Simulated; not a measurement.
Computed results, one entry a study.

### Simulated STM of Ir(110)-(1x3) missing row

The cell holds 14 atoms: 14 Ir. Its edges and angles: a = 11.520 Å, b = 2.715 Å, c = 22.431 Å, α = 90.0°, β = 90.0°, γ = 90.0°. Vacuum lies along c.

```yaml
method: plane-wave DFT, PBE-D3(BJ), built-in PAW; Tersoff-Hamann images (and 3 further levels or steps)
program: unnamed code
settings_of_one_run: cutoff 420 eV, 6×22×1 k-mesh, Fermi-Dirac occupations, smearing width 0.05 eV, surface Ir(110)-(1x3) missing row, biases (-0.2, -0.7, -1.5, 0.2, 0.7, 1.5) V, heights (3, 4.5) Å, PAW set soft 2
cost: 6 runs, 17 min in all on 4 threads of Intel Xeon 6975P-C (Granite Rapids), shared host (the runs of this entry)
notes: The program’s warnings: xc potential rough in thin density. The in-plane cell was held at the value typed in, not relaxed. Spin-orbit coupling is left out, which matters for the bands of elements this heavy.
work_function: 5.03 eV
filled_states_sample_bias_minus_0p2_v_setpoint_the_mean_density_at_4p5_a: corrugation 1.4 Å, highest over Ir
filled_states_sample_bias_minus_0p7_v_setpoint_the_mean_density_at_3_a: corrugation 1.8 Å, highest over Ir
filled_states_sample_bias_minus_0p7_v_setpoint_the_mean_density_at_4p5_a: corrugation 1.2 Å, highest over Ir
filled_states_sample_bias_minus_1p5_v_setpoint_the_mean_density_at_3_a: corrugation 1.6 Å, highest over Ir
filled_states_sample_bias_minus_1p5_v_setpoint_the_mean_density_at_4p5_a: corrugation 1.1 Å, highest over Ir
empty_states_sample_bias_plus_0p2_v_setpoint_the_mean_density_at_4p5_a: corrugation 1.6 Å, highest 0.7 Å off the nearest upper atom (Ir)
empty_states_sample_bias_plus_0p7_v_setpoint_the_mean_density_at_4p5_a: corrugation 1.4 Å, highest over Ir
empty_states_sample_bias_plus_1p5_v_setpoint_the_mean_density_at_3_a: corrugation 1.8 Å, highest over Ir
empty_states_sample_bias_plus_1p5_v_setpoint_the_mean_density_at_4p5_a: corrugation 1.2 Å, highest over Ir
```

The bright spots lie over Ir in the filled states and over a point to the side of Ir or, by bias and height, over Ir in the empty states, with corrugations from 1.1 to 1.8 Å. Between 3 and 5 Å the density falls as exp(−2κz) with κ from 1.13 to 1.29 Å⁻¹, so the current drops by a factor of 9.6 to 13 per ångström.

[Logs are printed without paths, hosts, clocks, repeated set-up lines and the standing remarks that a program may print on its own settings, such as how far it seeks lower states.]

[Hosts, paths, dates, database ids (printed as entryN), source tags and the programs' standing remarks are cut or masked in the printed files.]
